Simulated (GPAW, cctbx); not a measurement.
# What do these deviations say about the bonding?

RbH, Fm-3m (no. 225), a = 6.0177 Å, b = 6.0177 Å, c = 6.0177 Å, α = 90.00°, β = 90.00°, γ = 90.00°.

```csv
atom,mult.,x,y,z
Rb1,4,0,0,0
H1,4,1/2,0,0
```

The structure was built from the rock-salt structure type, with a starting volume within about 10 % of a database entry's, and then relaxed; it need not be the stable form.

Absolute values of the static structure factors of the conventional cell from DFT (PBE, GPAW) against free spherical atoms, in electrons:

| hkl | d (Å) | free atoms | crystal |
| --- | --- | --- | --- |
| 111 | 3.474 | 125.39 | 124.11 |
| 020 | 3.009 | 125.92 | 127.29 |
| 022 | 2.128 | 112.59 | 113.13 |
| 131 | 1.814 | 103.36 | 103.06 |
| 222 | 1.737 | 103.47 | 103.73 |
| 040 | 1.504 | 96.78 | 96.95 |
| 133 | 1.381 | 91.58 | 91.41 |
| 042 | 1.346 | 91.58 | 91.69 |
| 242 | 1.228 | 87.34 | 87.43 |
| 333 | 1.158 | 83.83 | 83.73 |

**Question.** Which way does charge move, and which reflections show it best?

Project each element's phase sum on the total phase. |F| rises if density moves to atoms that scatter in phase and falls if it moves to atoms that scatter against it; the rule is for low angles, since changes of shape take over beyond. Where all elements are in phase the terms compete, and the compactness of the donor's and the acceptor's density matters too.

| hkl | Rb in phase | H in phase | change (e) | (%) |
| --- | --- | --- | --- | --- |
| 111 | +4.0 | -4.0 | -1.27 | -1.0 |
| 020 | +4.0 | +4.0 | +1.37 | +1.1 |
| 022 | +4.0 | +4.0 | +0.54 | +0.5 |
| 131 | +4.0 | -4.0 | -0.31 | -0.3 |
| 222 | +4.0 | +4.0 | +0.26 | +0.3 |
| 040 | +4.0 | +4.0 | +0.17 | +0.2 |
| 133 | +4.0 | -4.0 | -0.17 | -0.2 |
| 042 | +4.0 | +4.0 | +0.12 | +0.1 |

Low-angle reflections that set elements apart and change by more than 0.05 e: 111 and 131. The signs fit a gain of density on H and a loss on Rb. The best witness is 111, -1.0 %, where H enters with -4.0. The real-space density agrees: Voronoi charges Rb +0.27, H -0.27 e. The shortest bond, Rb–H, has Δρ = 0.00 e/Å³ at its midpoint, low for a shared bond; with the charge transfer this is a polar contact.

Measured cost of the runs behind these results (RbH), all on 1 thread of Intel Xeon at 2.80GHz (Skylake/Cascade Lake), shared host:

| program | run | level | atoms | k-mesh | cutoff | wall time |
| --- | --- | --- | --- | --- | --- | --- |
| GPAW | relaxation | PBE | 2 | 5×5×5 | 670 eV | 25 s |
| GPAW | SCF and density | PBE | 2 | 7×7×7 | 550 eV | 14 s |
| cctbx | structure factors | – | – | – | – | 0.6 s |

Each time is that of one step. Some steps read the files of earlier runs, which need not all be listed here.

[Outputs are excerpts: Python notices, other lines and further rows are left out; steps that failed or that the build refused (PBEsol, TPSS) are not shown.]

[Logs are printed without paths, hosts, clocks, repeated set-up lines and the standing remarks that a program may print on its own settings, such as how far it seeks lower states.]
